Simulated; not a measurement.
# What other settings do to the phonons of Zr2NF2 monolayer

Aim: a phonon run on Zr2NF2 monolayer at the usual settings, then tests of other inputs against it.

Calculated with an electronic-structure code; DFT PBEsol, scalar-relativistic, plane waves, PAW.

## 1. Set-up

The cell holds 5 atoms: 1 N, 2 Zr and 2 F. Its edges and angles: a = 3.256 Å, b = 3.256 Å, c = 33.200 Å, α = 90.0°, β = 90.0°, γ = 120.0°. Vacuum lies along c.

As a file:

```cif
data_structure
_symmetry_space_group_name_H-M 'P 1'
_symmetry_Int_Tables_number 1
_cell_length_a 3.2562
_cell_length_b 3.2562
_cell_length_c 33.2000
_cell_angle_alpha 90.000
_cell_angle_beta 90.000
_cell_angle_gamma 120.000
_cell_volume 304.85
loop_
_atom_site_label
_atom_site_type_symbol
_atom_site_fract_x
_atom_site_fract_y
_atom_site_fract_z
_atom_site_occupancy
N1 N 0.00000 0.00000 0.30120 1
Zr2 Zr 0.33333 0.66667 0.33607 1
Zr3 Zr 0.66667 0.33333 0.26634 1
F4 F 0.66667 0.33333 0.37557 1
F5 F 0.33333 0.66667 0.22684 1
```

## 2. Zone-centre response

The cell comes from relaxations at this level that are not shown. The zone centre comes first: it holds the modes that light can see, as far as symmetry allows. No field response is asked, since the mesh shows no gap.

The input, input.yaml:

```yaml
crystal:
  lattice:
    - [3.2561673564, 0.0, 0.0]
    - [-1.6280836782, 2.8199236496, 0.0]
    - [0.0, 0.0, 33.2]
  atoms:
    - { symbol: "N", position: [0.0, 0.0, 0.3012048193] }
    - { symbol: Zr, position: [0.3333333333, 0.6666666667, 0.3360669235] }
    - { symbol: Zr, position: [0.6666666667, 0.3333333333, 0.2663427151] }
    - { symbol: F, position: [0.6666666667, 0.3333333333, 0.3755690057] }
    - { symbol: F, position: [0.3333333333, 0.6666666667, 0.2268406329] }
  periodic: [true, true, false]
kpoints:
  mp_grid: { grid: [12, 12, 1] }
hamiltonian:
  xc: pbesol
scf:
  occupations: { method: methfessel_paxton, width: 0.15 }
output:
  eigenvalues: true
phonons:
  method: dfpt
```

On the command line:

```console
$ dft run input.yaml --threads 8 --pin off --max-ram 14336MiB --backend cpu --events-out ev --progress --plain --runs-dir out
```

Numbers of over 12 decimals in the logs are rounded to 6 here.

The log of the run:

```text
Warning: crystal.symmetry: narrowed to the stabiliser of the run's FFT grids — unitary ops 12 → 6. A phonons.method: dfpt run fills in the rows of the dynamical matrix that it does not solve by its symmetry operations, which is exact only for operations that map its FFT grids onto themselves: filled in by any other, the frequencies could depend on the order in which like atoms are typed, or, by more than the grids' own error, on where the crystal sits among the grids' points. Excluded: 6 operations. The run can therefore solve more perturbations, solve them on more k-points, or both, and cost more. [rest of the remark cut]
Engine: dft, aarch64-unknown-linux-gnu
Pseudopotentials: kind: paw
Pseudopotential: N, paw, valence charge 5, recommended cutoff 420 eV (normal), N.paw
Pseudopotential: Zr, paw, valence charge 12, recommended cutoff 420 eV (normal), Zr.paw
Pseudopotential: F, paw, valence charge 7, recommended cutoff 420 eV (normal), F.paw
Functional definition: PBEsol
  exchange = pbesol_x
  correlation = pbesol_c
Crystal: 5 atoms, lattice volume = 304.847 Å³
Basis set: ecut = 420 eV, 6063 PW (Γ), exchange–correlation on 48×48×450 points (8 copies of the dense FFT grid, shifted against one another)
Bands: 27, of which v1, the nominal top of the filled ones, is band 22 counted from 1 (21 counted from 0)
Symmetry: 12 space group operations
k-points: 43 of 144 (irreducible under 2 space group operations, time reversal used)
Non-local potential: N, projectors of the file, l = 0: 2, l = 1: 2, l = 2: 1
Non-local potential: Zr, projectors of the file, l = 0: 3, l = 1: 2, l = 2: 2, l = 3: 2
Non-local potential: F, projectors of the file, l = 0: 2, l = 1: 2, l = 2: 1
PAW form: soft (Blöchl's): semilocal exchange-correlation on the pseudo side does not see the compensation charge
PAW frozen core: N, regenerated for the run's functional, and the local potential with it (the file was generated under x = pbe(κ = 0.804, μ = 0.219515), c = pbe(β = 0.066725))
PAW frozen core: Zr, regenerated for the run's functional, and the local potential with it (the file was generated under x = pbe(κ = 0.804, μ = 0.219515), c = pbe(β = 0.066725))
PAW frozen core: F, regenerated for the run's functional, and the local potential with it (the file was generated under x = pbe(κ = 0.804, μ = 0.219515), c = pbe(β = 0.066725))
PAW one-centre angular grid: N, 110 points (default); XC on 64 Gauss nodes
PAW one-centre angular grid: Zr, 590 points (default); XC on 64 Gauss nodes
PAW one-centre angular grid: F, 110 points (default); XC on 64 Gauss nodes
Initial density: superposition of atomic densities (neutral atoms: chi_scale 0, normalization atom), corrected by the library's trained network
Initial wavefunctions: pseudopotential atomic-orbital guess
Functional: x = pbesol(κ = 0.804, μ = 0.123457), c = pbesol(β = 0.046)
SCF iter   1: F=—  HF=-10243.877212 eV  |F-HF|=—  |Δ(HF+E_count)|=         —  Δρ=5.34e-3  dr2=6.95e-2  ethr=1.77e-3  ⟨swp⟩=10.7  Hψ=8159  notcnv=0
preconditioner: auto → LDOS  [insulator: Δε(μ)=0.228 eV  Ē_g=9.216 eV  σ=0.150 eV  W_gap=0.63  n_scr=20 (ndim 8)  ℏωp=10.2 eV  f_vac=0.773  D(μ)=2.24/eV (n_scr^D=12)  ε∞_Penn≈2.2  β→1.0]
SCF iter   2: F=—  HF=-10243.868676 eV  |F-HF|=—  |Δ(HF+E_count)|=   8.54e-3  S|Δr|=    0.00e0  Δρ=3.67e-3  dr2=2.62e-2  ethr=1.62e-4  ⟨swp⟩=3.3  Hψ=2974  notcnv=0  defer=28
SCF iter   3: F=—  HF=-10243.862321 eV  |F-HF|=—  |Δ(HF+E_count)|=   6.36e-3  S|Δr|=    0.00e0  Δρ=3.77e-4  dr2=4.09e-4  ethr=6.09e-5  ⟨swp⟩=2.3  Hψ=1726  notcnv=0  defer=28
SCF iter   4: F=—  HF=-10243.862357 eV  |F-HF|=—  |Δ(HF+E_count)|=   3.61e-5  S|Δr|=    0.00e0  Δρ=9.24e-5  dr2=3.63e-5  ethr=9.52e-7  ⟨swp⟩=3.7  Hψ=2742  notcnv=0  defer=28
SCF iter   5: F=—  HF=-10243.862358 eV  |F-HF|=—  |Δ(HF+E_count)|=   7.45e-7  S|Δr|=    0.00e0  Δρ=2.70e-5  dr2=1.08e-6  ethr=8.43e-8  ⟨swp⟩=3.2  Hψ=2425  notcnv=0  defer=28
SCF iter   6: F=—  HF=-10243.862180 eV  |F-HF|=—  |Δ(HF+E_count)|=   1.78e-4  S|Δr|=    0.00e0  Δρ=7.62e-6  dr2=1.51e-7  ethr=2.52e-9  ⟨swp⟩=3.9  Hψ=2959  notcnv=0  defer=10
SCF iter   7: F=—  HF=-10243.862180 eV  |F-HF|=—  |Δ(HF+E_count)|=   3.34e-7  S|Δr|=    0.00e0  Δρ=2.09e-6  dr2=1.37e-8  ethr=3.52e-10  ⟨swp⟩=3.4  Hψ=2456  notcnv=0  defer=7
SCF iter   8: F=—  HF=-10243.862180 eV  |F-HF|=—  |Δ(HF+E_count)|=   3.88e-8  S|Δr|=    0.00e0  Δρ=5.94e-7  dr2=6.19e-10  ethr=3.19e-11  ⟨swp⟩=3.3  Hψ=2429  notcnv=0  defer=7
SCF iter   9: F=—  HF=-10243.862180 eV  |F-HF|=—  |Δ(HF+E_count)|=   3.19e-8  S|Δr|=    0.00e0  Δρ=8.56e-8  dr2=3.46e-11  ethr=1.44e-12  ⟨swp⟩=3.6  Hψ=2781  notcnv=0  defer=7
SCF iter  10: F=-10243.862180 eV  HF=-10243.862180 eV  |F-HF|=1.58e-10  |Δ(HF+E_count)|=  1.95e-10  S|Δr|=    0.00e0  Δρ=2.00e-8  dr2=1.37e-12  ethr=1.00e-12  ⟨swp⟩=19.2  Hψ=9446  notcnv=0
SCF 1 converged in 10 iterations: F = -10243.862180 eV  dr2 = 1.37e-12
  greatest PAW one-centre occupation: 0.996 electrons in one spin orbital (limit 2), on the Zr atom at site 2 (counted from 0), in its partial waves of l = 0
DFPT response loops at Γ: preconditioner auto → none (partly filled bands, converged f_vac=0.776); β = 0.50; Broyden in place of MSR1
SCF converged after 10 iterations
Stability not checked: this state was not tested for a lower state beside it, because cold or Methfessel-Paxton smearing, or corrected tetrahedra, fill the levels in a way that the test cannot read (fill_not_monotonic; see scf.lower_state_search)
Free energy (F): -10243.862180 eV
Harris-Foulkes:  -10243.862180 eV  (|F-HF|=1.58e-10)
Internal energy: -10243.857294 eV  (E = F + TS)
E sigma→0 (E₀):  -10243.860959 eV
Entropy (-TS):   -0.004886 eV (-0.977 meV/atom)
Fermi energy:    -3.495863 eV
--- Per-component energies (eV) ---
  E_band       = -950.382289
  E_kinetic    = 1218.473169
  E_local      = -117667.716326  (includes V_loc(G=0)·N_el)
  E_nonlocal   = 354.675779
  E_hartree    = 58060.963078
  E_xc         = -541.748350
  E_vxc        = -664.955479  (∫ρ·V_xc dr)
  E_paw        = -6309.334117  (= ΣΔE_a)
  E_vpaw       = -312.789605  (= ΣTr[D̂ρ^β])
  E_aug_tail   = 0.004175  (compensation charges beyond the density's cutoff)
  E_ewald      = 54640.380873
  E_core_change = 0.444425  (= ΣΔE_core)
  E_smearing   = -0.004886  (= −TS)
  E_closure    = 0.000000  (closes the sum)
  Σ components = -10243.862180   (vs F -10243.862180, Δ=0.00e0)
--- Band table (eV; the first three rows and the last of 43) ---
  k-point 0: bands = [... 18 lower, -8.9482, -8.9482, -4.0860, -4.0860, -3.2610, -2.3145, -2.2254, -1.1795, ... 1 higher]
  k-point 1: bands = [... 18 lower, -9.0741, -8.9724, -4.3593, -3.9398, -3.2748, -2.0517, -1.9941, -1.6575, ... 1 higher]
  k-point 2: bands = [... 18 lower, -9.2051, -9.0123, -4.9086, -3.5210, -3.2655, -1.9700, -1.7186, -1.3866, ... 1 higher]
  k-point 42: bands = [... 18 lower, -9.3371, -8.9787, -4.6131, -4.2640, -1.5862, -1.3288, -1.1335, -0.1520, ... 1 higher]
--- Phonons (Γ-DFPT): 10 representative perturbations + reference, on 43 of 144 k-points (Σ response iterations 49) ---
  ASR residual: 2.739e-5 → 0.000e0 eV/Å²; symmetrization residual: 9.397e-6 eV/Å²
  The last average, over the group as it would stand without the narrowing to the FFT grids, took up to 3.827e-6 eV/Å² of the zone centre's force constants
  ASR residual per site (eV/Å²): 1.20e-5 2.23e-5 2.66e-5 2.74e-5 1.56e-5
  Γ frequencies (cm⁻¹): 0.00 0.00 0.00 162.63 162.63 237.94 248.06 248.06 255.28 255.28 397.50 438.10 507.93 633.58 633.58
  non-analytic LO–TO correction: not included (Born effective charges unavailable; polar crystals: no LO–TO splitting at Γ)
```

Wall time 67 s (8 threads of Arm Neoverse V2, shared host); peak memory 1.7 GiB.

The column dr2 measures how far the density is from self-consistency, as an energy; F and HF (Harris–Foulkes) agree once it is small.

Numbers from this step:

| Property | Result |
| --- | --- |
| gap on the k-mesh | 0 eV |
| sum-rule residual before enforcement | 2.74e-5 eV/Å² |
| point group | -3m |
| area per atom | 1.836 Å² |
| highest optical mode at the zone centre (no LO-TO term) | 633.6 cm⁻¹ |
| lowest optical zone-centre mode | 162.6 cm⁻¹ |

Patterns of degenerate modes are one choice out of their space. Modes at Γ, with each element's share of the kinetic energy:

```
mode  frequency (cm⁻¹)  symmetry  N %  Zr %  F %
   1               0.0  acoustic    6    78   16
   2               0.0  acoustic    6    78   16
   3               0.0  acoustic    6    78   16
   4             162.6        Eg    0    77   23
   5             162.6        Eg    0    77   23
   6             237.9       A1g    0    64   36
   7             248.1        Eg    0    23   77
   8             248.1        Eg    0    23   77
   9             255.3        Eu    1    15   84
  10             255.3        Eu    1    15   84
  11             397.5       A2u    9    11   80
  12             438.1       A1g    0    36   64
  13             507.9       A2u   85    12    3
  14             633.6        Eu   93     7    0
  15             633.6        Eu   93     7    0
```

Displacements in mode 4 (162.6 cm⁻¹), the largest set to 1:
```
N1   0.00  0.00  0.00
Zr2 -0.19 -0.85  0.00
Zr3  0.19  0.85  0.00
F4  -0.22 -1.00  0.00
F5   0.22  1.00  0.00
```

Displacements in mode 6 (237.9 cm⁻¹), the largest set to 1:
```
N1   0.00  0.00  0.00
Zr2  0.00  0.00 -0.61
Zr3  0.00  0.00  0.61
F4   0.00  0.00 -1.00
F5   0.00  0.00  1.00
```

Before it was imposed, the acoustic sum rule was missed by 2.7e-5 eV/Å². Small misses are needed for a sound result but don't prove that mesh and cutoff are converged. The lowest optical mode is real, 163 cm⁻¹.

## 3. Phonons on a q mesh

Stability and thermal properties need the whole zone. Linear response on a 6×6×1 q mesh gives force constants as far as a supercell of that size would.

input.yaml, as its differences from that of step 2:

```diff
@@ -22 +22,10 @@
   method: dfpt
+  qmesh: [6, 6, 1]
+  temperatures: { t_max: 1000, t_step: 50 }
+  qpath:
+    path:
+      - [0.0, 0.0, 0.0]
+      - [0.5, 0.0, 0.0]
+      - [0.33333333, 0.33333333, 0.0]
+      - [0.0, 0.0, 0.0]
+    npoints: 10
```

The log of the run:

```text
[...]
Crystal: 5 atoms, lattice volume = 304.847 Å³
Basis set: ecut = 420 eV, 6063 PW (Γ), exchange–correlation on 48×48×450 points (8 copies of the dense FFT grid, shifted against one another)
Bands: 27, of which v1, the nominal top of the filled ones, is band 22 counted from 1 (21 counted from 0)
Symmetry: 12 space group operations
k-points: 19 of 144 (irreducible under 6 space group operations, time reversal used)
[...]
SCF iter   1: F=—  HF=-10243.877485 eV  |F-HF|=—  |Δ(HF+E_count)|=         —  Δρ=5.36e-3  dr2=6.99e-2  ethr=1.77e-3  ⟨swp⟩=10.7  Hψ=3592  notcnv=0
[...]
SCF iter  10: F=-10243.862180 eV  HF=-10243.862180 eV  |F-HF|=5.28e-11  |Δ(HF+E_count)|=  2.75e-10  S|Δr|=    0.00e0  Δρ=3.14e-8  dr2=2.45e-12  ethr=1.00e-12  ⟨swp⟩=18.9  Hψ=4326  notcnv=0
SCF 1 converged in 10 iterations: F = -10243.862180 eV  dr2 = 2.45e-12
[...]
phonons: the bands overlap, so this run is a metal and interpolates without the dipole-dipole term. If the crystal is really an insulator or semiconductor, its LO-TO splitting is missing
NSCF: frozen V_eff on 19 k-points
[...]
DFPT response loops at q = (0, 0, 0) (fractional): preconditioner auto → none (partly filled bands, converged f_vac=0.776); β = 0.50; Broyden in place of MSR1
[...]
SCF converged after 10 iterations
[...]
Free energy (F): -10243.862180 eV
[...]
Internal energy: -10243.857294 eV  (E = F + TS)
E sigma→0 (E₀):  -10243.860959 eV
Entropy (-TS):   -0.004886 eV (-0.977 meV/atom)
Fermi energy:    -3.495863 eV
[...]
--- Band table (eV; the first three rows and the last of 19) ---
  k-point 0: bands = [... 18 lower, -8.9482, -8.9482, -4.0860, -4.0860, -3.2610, -2.3145, -2.2254, -1.1795, ... 1 higher]
  k-point 1: bands = [... 18 lower, -9.0741, -8.9724, -4.3593, -3.9398, -3.2748, -2.0517, -1.9941, -1.6574, ... 1 higher]
  k-point 2: bands = [... 18 lower, -9.2051, -9.0123, -4.9086, -3.5210, -3.2655, -1.9700, -1.7186, -1.3866, ... 1 higher]
  k-point 18: bands = [... 18 lower, -9.3831, -8.9807, -3.6930, -3.5224, -3.5224, -1.2640, -0.6269, -0.6269, ... 1 higher]
--- Phonons (Γ-DFPT): 10 representative perturbations + reference (Σ response iterations 45) ---
  ASR residual: 5.352e-5 → 0.000e0 eV/Å²; symmetrization residual: 1.810e-6 eV/Å²
[...]
ASR residual per site (eV/Å²): 1.94e-5 3.27e-5 3.30e-5 5.35e-5 4.60e-5
[...]
--- Phonons (arbitrary-q DFPT): 7 irreducible q on the 6×6×1 mesh ---
  q = [0.0000, 0.0000, 0.0000] (star 1, of the zone-centre solve; hermiticity 1.42e-7, symmetrization 8.50e-14, taken by the last average 6.88e-8): -0.00 0.00 0.00 162.63 162.63 237.94 248.06 248.06 255.28 255.28 397.50 438.10 507.93 633.58 633.58
  q = [0.0000, 0.1667, 0.0000] (star 6, 15 solved perturbations on 78 of 144 k-point pairs; hermiticity 2.64e-7, symmetrization 6.20e-11, taken by the last average 2.51e-7): 41.07 67.63 108.52 161.77 164.60 226.88 253.05 253.69 256.88 262.69 385.51 393.65 509.46 625.84 630.04
[...]
q = [0.1667, 0.1667, 0.0000] (star 6, 10 solved perturbations in 1110 linear systems a pass and spin channel, the states on 144 of 144 k-point pairs; hermiticity 1.99e-7, symmetrization 2.70e-10, taken by the last average 2.21e-7): 90.43 110.47 148.42 168.52 179.63 225.65 248.80 248.92 250.21 275.64 365.58 371.14 506.37 610.75 632.61
[...]
sum rule: each row above includes the acoustic sum rule's correction from the zone centre's row sums; it moved no ω² by more than (0.88 cm⁻¹)²
  mesh force constants: q→R imaginary residual 2.21e-18; ASR residual 5.352e-5 → 0.000e0 eV/Å²; symmetrization residual 1.421e-14 eV/Å²
  interpolated dispersion: 31 rows × 15 modes
  density of states and harmonic sums: on the 24×24×1 q-mesh, interpolated from the force constants of a 6×6×1 supercell (no non-analytic term)
  largest difference from the sums on the solved wave vectors: F 2.31e-2 eV, S 2.80e-5 and C_V 4.94e-6 eV/K
  zero-point energy: 0.269783 eV/cell   skipped modes (ω ≤ 0): 5, of them read as no rigid motion or as one in doubt: 2 (2.083e-2 modes/cell left out, lowest -9.65 cm⁻¹)   left out of the sums: 1.74e-3 of the cell's modes: C_V's classical limit lies that fraction below 3 k_B per atom; for a crystal, a wire or a layer, F and S can be off by more, and a phonons.interpolated_qmesh denser along its periods is the remedy for the sampling
```

Elapsed: 14 min, on 8 threads; peak memory 3.1 GiB.

Numbers from this step:

```
sum-rule residual before enforcement                    : 5.35e-5 eV/Å²
lowest frequency on the path                            : -11.04 cm⁻¹
highest frequency on the path or at a solved wavevector : 634.7 cm⁻¹
lowest mode on the q mesh (acoustic modes at Γ apart)   : 41.07 cm⁻¹
```

Frequencies (cm⁻¹) solved at each irreducible wavevector; negative means imaginary. Frequencies by wavevector, by row:

```
q in reciprocal lattice units  star  mode 1  mode 2  mode 3  mode 4  mode 13  mode 14  mode 15
                        0 0 0     1       0       0       0   162.6    507.9    633.6    633.6
                   0 0.1667 0     6    41.1    67.6   108.5   161.8    509.5    625.8      630
                   0 0.3333 0     6   107.6   122.2   143.3   156.9    509.6    603.9    615.7
                     0 -0.5 0     3   141.9   147.4     154   189.4    511.2    594.8    622.8
              0.1667 0.1667 0     6    90.4   110.5   148.4   168.5    506.4    610.8    632.6
              0.1667 0.3333 0    12    96.4   133.1   139.2   171.3    511.1    581.3    610.1
              0.3333 0.3333 0     2    72.2    72.2   143.9   163.1    518.7    578.3    578.3
```

Symmetry leaves 7 wavevectors to solve. The lowest mode among them, the acoustic zeros apart, lies at q = (0, 0.167, 0) and is real, 41.1 cm⁻¹. Between them the interpolated path dips to 11i cm⁻¹.

## 4. Test: Raman on, field off

The change under test: Raman on, field off. Against the base run the input also has no q mesh and a cap on SCF iterations.

input.yaml, the sections that differ from step 3:

```yaml
scf:
  occupations: { method: methfessel_paxton, width: 0.15 }
  max_iter: 100
phonons:
  method: dfpt
  raman: true
  dielectric: false
# crystal, kpoints, hamiltonian, output: as in step 3
```

The log of the run:

```text
Error: invalid value for `phonons.raman`: set without dielectric: true under method: dfpt — Raman tensors are formed of the response to a field; remove raman, or set dielectric: true
```

Wall time 0.05 s (8 threads); peak memory 0.031 GiB.

The program refused the input before any cycle.

The program's message: “Error: invalid value for `phonons.raman`: set without dielectric: true under method: dfpt — Raman tensors are formed of the response to a field; remove raman, or set dielectric: true”

The fault put into the input: Raman tensors without the field response.

(Part 1 of 2 ends here.)

[Logs are printed without paths, hosts, clocks, repeated set-up lines and the standing remarks that a program may print on its own settings, such as how far it seeks lower states.]

[Hosts, paths, dates, database ids (printed as entryN), source tags and the programs' standing remarks are cut or masked in the printed files.]
